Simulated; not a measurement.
# Random zinc-blende (Al, Ga, In)P solid solution (64 atoms): from LDA to hybrid functionals, part 2 of 2

Aim: see how levels and forces of random zinc-blende (Al, Ga, In)P solid solution (64 atoms) change from semilocal to hybrid functionals, and at what cost.

Kohn-Sham DFT, PBE, PAW (set soft_2), plane waves.

The cell: 11 Ga, 32 P, 10 Al and 11 In. The host structure and its lattice constant were typed by rule, without a check against the phase diagram. Sampling is at Γ alone, for a cell whose shortest periodic width is 11 Å.

So far. Step 9 (Functional B3LYP): Forces differ from the reference by 44 meV/Å r.m.s., 6.7 % of their size; the pressure by +0.99 GPa and the gap by +1.2 eV. It took 4.8 min and 22 cycles; the reference's time can't be set against it, since the two runs asked for unlike analyses. Step 10 (Other settings): Forces differ from the reference by 28 meV/Å r.m.s., 4.3 % of their size; the pressure by -1.8 GPa and the gap by +0.28 eV.

### 12. What the reference run shows

The comparisons rest on this run, so its electronic structure is set out here.

Length of the force by element:

```tsv
element	coordination	atoms	mean length of the force (eV/Å)	spread	least	most
Al	all	10	0.375	0.176	0.163	0.699
Ga	all	11	0.376	0.151	0.182	0.638
In	all	11	0.479	0.209	0.235	0.915
P	all	32	1.41	0.593	0.126	2.12
```

Löwdin charges by element (they lack the spilled electrons, 0.025 e an atom on average):

```tsv
element	coordination	atoms	mean charge (e)	spread	least	most
Al	all	10	0.414	0.003	0.408	0.417
Ga	all	11	0.0899	0.0035	0.0841	0.0977
In	all	11	0.316	0.0023	0.312	0.319
P	all	32	-0.218	0.0677	-0.337	-0.0326
```

Charge against the make-up of the first shell:

```tsv
Ga neighbours of P	atoms	mean charge (e)
0	6	-0.308
1	13	-0.242
2	9	-0.18
3	3	-0.112
4	1	-0.033
```

Density of states as counts of states in windows of 1 eV (from the Fermi level), total and the larger projections:

```tsv
from (eV)	to (eV)	total	P p	Ga p	P s	Al p	In p	Ga s
-10	-9	25.7	0.2	2.4	16.0	2.1	2.7	0.3
-9	-8	0.1	0.0	0.0	0.0	0.0	0.0	0.0
-8	-7	0.0	0.0	0.0	0.0	0.0	0.0	0.0
-7	-6	11.7	5.5	0.4	0.2	0.4	0.4	3.3
-6	-5	19.6	9.4	0.4	0.9	0.4	0.5	3.0
-5	-4	18.6	9.1	0.8	1.9	0.6	0.8	1.1
-4	-3	49.7	29.3	4.8	2.3	4.1	4.7	1.2
-3	-2	22.3	14.3	2.6	0.2	2.3	2.0	0.1
-2	-1	43.9	32.7	4.1	0.0	3.5	3.0	0.0
-1	0	22.0	17.2	1.6	0.0	0.9	1.9	0.0
0	1	4.2	3.7	0.1	0.0	0.0	0.2	0.0
1	2	17.0	1.9	1.7	4.0	2.0	1.6	2.7
2	3	17.4	2.8	2.3	1.5	2.2	1.8	1.4
3	4	36.1	7.3	3.9	4.5	4.0	3.4	1.8
4	5	39.4	9.9	7.0	0.2	6.6	6.0	1.0
```

The curve was stored every 0.100 eV, coarse against its broadening of 0.08 eV, so these counts are rough.

With fixed occupations the program's Fermi level is the highest filled level; weight inside the gap is the broadening of levels at its edges.

Between -15 and -10 eV lie 258 more states.

The levels nearest the highest filled one (over half full), pooled over k-points and spins:

```tsv
level less the highest filled one (eV)	occupation
-0.942	2
-0.928	2
-0.902	2
-0.0334	2
-0.0146	2
0	2
1.54	0
1.56	0
1.58	0
1.65	0
1.65	0
1.75	0
```

Valence density in the ac plane at fractional y = 0.000, with atoms of Ga and Al and In within 0.2 Å of it. It is the smooth field of the valence electrons, not physical close to the nuclei.

Ten steps, logarithmic in the rise over the least value, from '_' (0 e/Å³) to '@' (33 e/Å³), each cell a mean:
```
%%++::..__________________..==%%##--..__________________..--**
::::..____________________....::::....____________________..::
______________________________________________________________
__________............____________________..........__________
__________..--====--..__________________....--++==....________
__________::++####++::..________________..::##@@%%--..________
__________::==****++::..________________..::**%%**::..________
__________..::----::..____________________..::::::....________
____________........__________________________________________
......____________________..........____________________......
++--::..__________________..--++++::..__________________..--==
##++--..__________________::**@@@@==..__________________::==##
**++::..__________________..==##**--..__________________::==**
--::....__________________....::::....__________________..::--
..__________________________________________________________..
______________________________________________________________
____________________..________________________________________
______________________________________________________________
______________________________________________________________
______________________________________________________________
______________________________________________________________
......______________________........______________________....
++--..____________________..--++==::..__________________..::==
@@##::..__________________::**@@@@==..__________________..--%%
```
Columns run along a (11.2 Å), rows up along c (11.2 Å). Atoms in or near the plane, at fractional coordinates: Ga at (0.00, 0.00), Al at (0.25, 0.25), In at (0.00, 0.50), In at (0.25, 0.75), Ga at (0.50, 0.00), Al at (0.75, 0.25), Ga at (0.50, 0.50), Ga at (0.75, 0.75).

Electrostatic potential energy in the ac plane at fractional y = 0.000, with atoms of Ga and Al and In within 0.2 Å of it. With pseudopotentials it is smooth inside the atoms' cores, unlike the true potential.

Ten even steps from '_' (-21 eV) to '@' (11 eV), each cell a mean:
```
....==%%@@@@@@@@@@@@@@@@%%++::....::**%%@@@@@@@@@@@@@@@@##--..
--==##%%@@@@@@@@@@@@@@@@@@##++--==**%%@@@@@@@@@@@@@@@@@@%%**==
%%%%@@@@@@@@@@@@@@@@@@@@@@@@%%%%%%%%@@@@@@@@@@@@@@@@@@@@@@@@%%
@@@@@@@@@@%%##****##%%@@@@@@@@@@@@@@@@@@@@%%##**##%%@@@@@@@@@@
@@@@@@@@%%**::____..**%%@@@@@@@@@@@@@@@@%%++::::::++%%@@@@@@@@
@@@@@@@@%%--________::##@@@@@@@@@@@@@@@@##--......::##@@@@@@@@
@@@@@@@@%%==________--%%@@@@@@@@@@@@@@@@%%--......--##@@@@@@@@
@@@@@@@@%%##--....--##%%@@@@@@@@@@@@@@@@%%##==--==**%%@@@@@@@@
@@@@@@@@@@%%%%####%%%%@@@@@@@@@@@@@@@@@@@@@@%%%%%%%%@@@@@@@@@@
++**%%@@@@@@@@@@@@@@@@@@@@%%##****##%%@@@@@@@@@@@@@@@@@@%%##++
__..++%%@@@@@@@@@@@@@@@@%%**::..::--##@@@@@@@@@@@@@@@@%%**::__
____::##@@@@@@@@@@@@@@@@%%==......::++%%@@@@@@@@@@@@@@%%==____
____--##@@@@@@@@@@@@@@@@%%++::....::**@@@@@@@@@@@@@@@@%%++____
..--**%%@@@@@@@@@@@@@@@@@@%%++====**%%@@@@@@@@@@@@@@@@%%##==::
##%%%%@@@@@@@@@@@@@@@@@@@@@@@@%%%%@@@@@@@@@@@@@@@@@@@@@@@@%%##
@@@@@@@@@@%%##****##%%@@@@@@@@@@@@@@@@@@@@%%##**##%%@@@@@@@@@@
@@@@@@@@%%##==----==**%%@@@@@@@@@@@@@@@@%%++------++%%@@@@@@@@
@@@@@@@@%%++--****--++%%@@@@@@@@@@@@@@@@##--++**++--##@@@@@@@@
@@@@@@@@%%**--++++--++%%@@@@@@@@@@@@@@@@##====++====##@@@@@@@@
@@@@@@@@@@%%**====++%%@@@@@@@@@@@@@@@@@@%%**++==++##%%@@@@@@@@
@@@@@@@@@@@@%%%%%%%%@@@@@@@@@@@@@@@@@@@@@@%%%%%%%%@@@@@@@@@@@@
**##%%@@@@@@@@@@@@@@@@@@@@%%##**##%%%%@@@@@@@@@@@@@@@@@@@@%%##
::--**%%@@@@@@@@@@@@@@@@%%**--::::==##@@@@@@@@@@@@@@@@@@%%++::
....--##@@@@@@@@@@@@@@@@%%==......::++%%@@@@@@@@@@@@@@@@**::..
```
Columns run along a (11.2 Å; values clipped at the 3rd and 97th percentile), rows up along c (11.2 Å). Atoms in or near the plane, at fractional coordinates: Ga at (0.00, 0.00), Al at (0.25, 0.25), In at (0.00, 0.50), In at (0.25, 0.75), Ga at (0.50, 0.00), Al at (0.75, 0.25), Ga at (0.50, 0.50), Ga at (0.75, 0.75).

Mean Löwdin charges: Al +0.41, Ga +0.09, In +0.32, P -0.22 e (they miss 0.34 % of the electrons, so they add up to more than the cell's charge). Charges this small depend on the projection, at times even in sign. The charge on P changes by +0.066 e for each Ga neighbour that takes the place of another kind, on average.

### 13. Local order

Bonds and neighbours are counted at the geometry of the runs.

Density 3.90 g/cm³, 21.88 Å³ an atom.

g(r), total and by pair (bins of 0.2 Å):

```tsv
r (Å)	total	P-P	P-Ga	P-In	P-Al	Ga-Ga	Ga-In
2.30	1.40	0.00	3.93	1.69	2.79	0.00	0.00
2.50	4.54	0.00	8.00	10.15	9.15	0.00	0.00
2.70	0.00	0.00	0.00	0.00	0.00	0.00	0.00
2.90	0.00	0.00	0.00	0.00	0.00	0.00	0.00
3.10	0.00	0.00	0.00	0.00	0.00	0.00	0.00
3.30	0.00	0.00	0.00	0.00	0.00	0.00	0.00
3.50	0.00	0.00	0.00	0.00	0.00	0.00	0.00
3.70	0.00	0.00	0.00	0.00	0.00	0.00	0.00
3.90	6.29	12.34	0.00	0.00	0.00	13.56	11.50
4.10	0.39	1.01	0.00	0.00	0.00	0.57	0.28
4.30	0.00	0.00	0.00	0.00	0.00	0.00	0.00
4.50	0.40	0.00	0.76	0.68	1.00	0.00	0.00
4.70	4.45	0.00	8.97	9.02	8.71	0.00	0.00
4.90	0.00	0.00	0.00	0.00	0.00	0.00	0.00
5.10	0.00	0.00	0.00	0.00	0.00	0.00	0.00
5.30	0.00	0.00	0.00	0.00	0.00	0.00	0.00
5.50	0.96	1.90	0.00	0.00	0.00	1.78	2.22
5.70	0.70	1.45	0.00	0.00	0.00	1.17	1.89
5.90	0.00	0.00	0.00	0.00	0.00	0.00	0.00
6.10	2.81	0.00	5.62	5.62	5.62	0.00	0.00
6.30	0.00	0.00	0.00	0.00	0.00	0.00	0.00
6.50	0.00	0.00	0.00	0.00	0.00	0.00	0.00
6.70	0.14	0.31	0.00	0.00	0.00	0.20	0.20
6.90	4.31	8.59	0.00	0.00	0.00	7.62	9.64
7.10	0.03	0.00	0.06	0.03	0.07	0.00	0.00
7.30	2.61	0.00	5.21	5.25	5.21	0.00	0.00
7.50	0.00	0.00	0.00	0.00	0.00	0.00	0.00
7.70	0.00	0.00	0.00	0.00	0.00	0.00	0.00
```

Bonds by pair of elements; cutoffs follow the first minimum of g(r), held within bounds set by covalent radii, and pairs that aren't listed don't count as bonded:

```tsv
pair A-B	cutoff (Å)	bonds	mean length (Å)	spread (Å)	shortest (Å)	B about A	A about B
P-Ga	2.88	44	2.42	0.031	2.35	1.38	4
P-In	2.91	44	2.43	0.024	2.38	1.38	4
P-Al	2.88	40	2.42	0.028	2.35	1.25	4
```

How many atoms have how many bonded neighbours:

```tsv
element	mean	4
Al	4	10
Ga	4	11
In	4	11
P	4	32
```

Rings of the network by King's shortest-path rule, up to 12 atoms, one path for each pair of neighbours; H, halogens, alkali and alkaline-earth atoms are left out, and the last column divides by all other atoms, bonded or not:

```tsv
ring size (atoms)	rings	per network atom
6	128	2
```

For some of the pairs, g(r) has its first main peak near 3.96 Å (P-P), 2.42 Å (P-Ga), 2.43 Å (P-In), 2.42 Å (P-Al), 3.95 Å (Ga-Ga) and 3.95 Å (Ga-In). With the cutoffs above, all Al atoms have 4, all Ga atoms have 4, all In atoms have 4 and all P atoms have 4 bonded neighbours. All rings counted have 6 atoms.

The surroundings of P46, which bears the longest force, nearest first, numbered as they follow in the input and with coordinates relative to it.

```tsv
atom	x	y	z	distance (Å)	bonds	Löwdin charge (e)	Fx	Fy	Fz (eV/Å)
P46	0.00	0.00	0.00	0.00	4	-0.18	1.41	-1.17	-1.06
In39	-1.38	1.34	1.42	2.39	4	0.32	-0.12	0.23	0.14
Ga45	-1.36	-1.41	-1.40	2.41	4	0.09	-0.21	-0.02	0.13
Al11	1.40	1.40	-1.41	2.43	4	0.42	0.45	-0.51	0.16
Ga1	1.45	-1.43	1.39	2.46	4	0.09	-0.34	-0.12	0.10
P48	0.04	2.72	-2.79	3.89	4	-0.23	-0.13	-1.25	-0.19
P44	-2.77	2.75	0.02	3.90	4	-0.24	-1.96	0.18	-0.21
P42	-2.76	-0.03	-2.80	3.93	4	-0.03	-0.27	0.03	0.30
P34	-2.79	-0.04	2.79	3.95	4	-0.23	-0.01	-1.79	0.22
P64	0.00	-2.79	-2.80	3.95	4	-0.15	-1.76	-0.62	0.27
```

The column of bonds counts only the pairs P-Ga within 2.88 Å, P-In within 2.91 Å, P-Al within 2.88 Å; other neighbours, such as metal atoms beside each other in a compound, aren't counted, and periodic images can show an atom twice.

### 14. What came out

* free energy per atom: -2074.4484 eV/atom
* density: 3.902 g/cm³
* pressure: 4.036 GPa
* r.m.s. force component: 0.6514 eV/Å
* gap (highest filled to lowest empty level): 1.542 eV
* wall time of the 9 DFT runs: 39 min

What this shows: In order of size, the gap is 1.35 eV (LDA), 1.41 eV (PBEsol), 1.54 eV (PBE), 1.83 eV (r2SCAN), 2.22 eV (HSE06), 2.77 eV (B3LYP) and 2.91 eV (PBE0). Among the changes of functional, dispersion, potentials or spin set against this reference that can be judged, functional LDA moves the forces most, by 73 meV/Å r.m.s. (11 %). Left aside here: functional HSE06, support functions (18 meV/Å) and hamiltonian.xc = "r2scan", scf.convergence.dr2_threshold = 1e-06, scf.occupations.method = "gaussian" and scf.occupations.width = 0.001 (28 meV/Å). The gap changes by +0.68 eV with HSE06.

The highest filled and lowest empty levels differ by 1.54 eV at Γ alone; the mesh holds the band edges only if they fold onto it, so the gap at this level can be narrower or closed, while semilocal functionals tend to narrow gaps against experiment. With the cutoffs above, all Al atoms have 4, all Ga atoms have 4, all In atoms have 4 and all P atoms have 4 bonded neighbours.

**Limits.** The geometry was built by rule, was displaced at random and isn't relaxed at this level: its force components are 0.65 eV/Å r.m.s. The pressure of 4.0 GPa belongs to a cell and atoms that aren't relaxed at this level.

Measured cost of this study's runs, whether or not they are used above (SCF and DOS, Al10In11Ga11P32, 64 atoms, k-mesh 1×1×1), all on 4 threads of Arm Neoverse V1, shared host:

| level | cutoff | runs | wall time |
| --- | --- | --- | --- |
| PBE | 420 eV | 1 | 21 s |
| HSE06 | 420 eV | 1 | 5.4 min |
| r2SCAN | 500 eV | 2 | 52 to 56 s each |
| LDA | 420 eV | 1 | 21 s |
| HSE06, medium-accuracy support functions | 420 eV | 1 | 20 min |
| PBE0 | 420 eV | 1 | 5.6 min |
| PBEsol | 420 eV | 1 | 19 s |
| B3LYP | 420 eV | 1 | 4.8 min |

[Logs are printed without paths, hosts, clocks, repeated set-up lines and the standing remarks that a program may print on its own settings, such as how far it seeks lower states.]

[Hosts, paths, dates, database ids (printed as entryN), source tags and the programs' standing remarks are cut or masked in the printed files.]
